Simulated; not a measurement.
# The potential step between two gates: 2H-WSSe under blue phosphorene, AA'

Two oppositely charged gates put a neutral stack in a displacement field D. The voltage between them is D/ε₀ times an electrical distance, shorter than the real one because the stack screens.

How it was computed: unnamed code, plane waves with PAW datasets (the program's set soft_2), PBE-D3(BJ); isolated slab, charged sheets 5 Å from the outer atoms behind model barriers, atoms held. Voltages count from the uncharged case.

```tsv
run	D/ε₀ (V/nm)	step in an electron's potential, upper less lower gate (eV)
run 1	0.000	0.000
run 2	0.543	0.455
run 3	1.086	0.910
run 4	2.171	1.820
run 5	4.343	?
```

**Question.** What value belongs in the row marked “?”, and how far can the other rows tell?

A least-squares line through the 4 rows shown has slope 0.8383 and intercept −0.0001; no row lies more than 0.001 eV off it. The size of the slope, 0.838 nm, is the electrical distance; the sheets are 1.753 nm apart, and screening reaches beyond the outer atoms. At 4.343 it gives 0.8383 × 4.343 + (−0.0001) = 3.641 eV, beyond the rows fitted. Rounding and scatter of the rows alone allow about ±0.003 eV there.

The run itself gives 3.634 eV: a miss of −0.007 eV, or 0.2 % of the value. Screening stays linear to within 1 % over this range.

**Limits.** The gates are model sheets, not atoms. Spin-orbit coupling is left out, which changes the bands of elements this heavy.

Measured cost of this study's runs, whether or not they are used above (PBE-D3(BJ), P2WSeS, 5 atoms, cutoff 420 eV), all on 4 threads of Arm Neoverse V2, shared host:

| run | k-mesh | runs | wall time |
| --- | --- | --- | --- |
| cell relaxation | 12×12×1 | 1 | 48 s |
| SCF, bands and DOS | 54×54×1 | 3 | 2.3 to 2.9 min each |
| SCF and bands | 54×54×1 | 2 | 2.4 to 2.5 min each |

[Logs are printed without paths, hosts, clocks, repeated set-up lines and the standing remarks that a program may print on its own settings, such as how far it seeks lower states.]
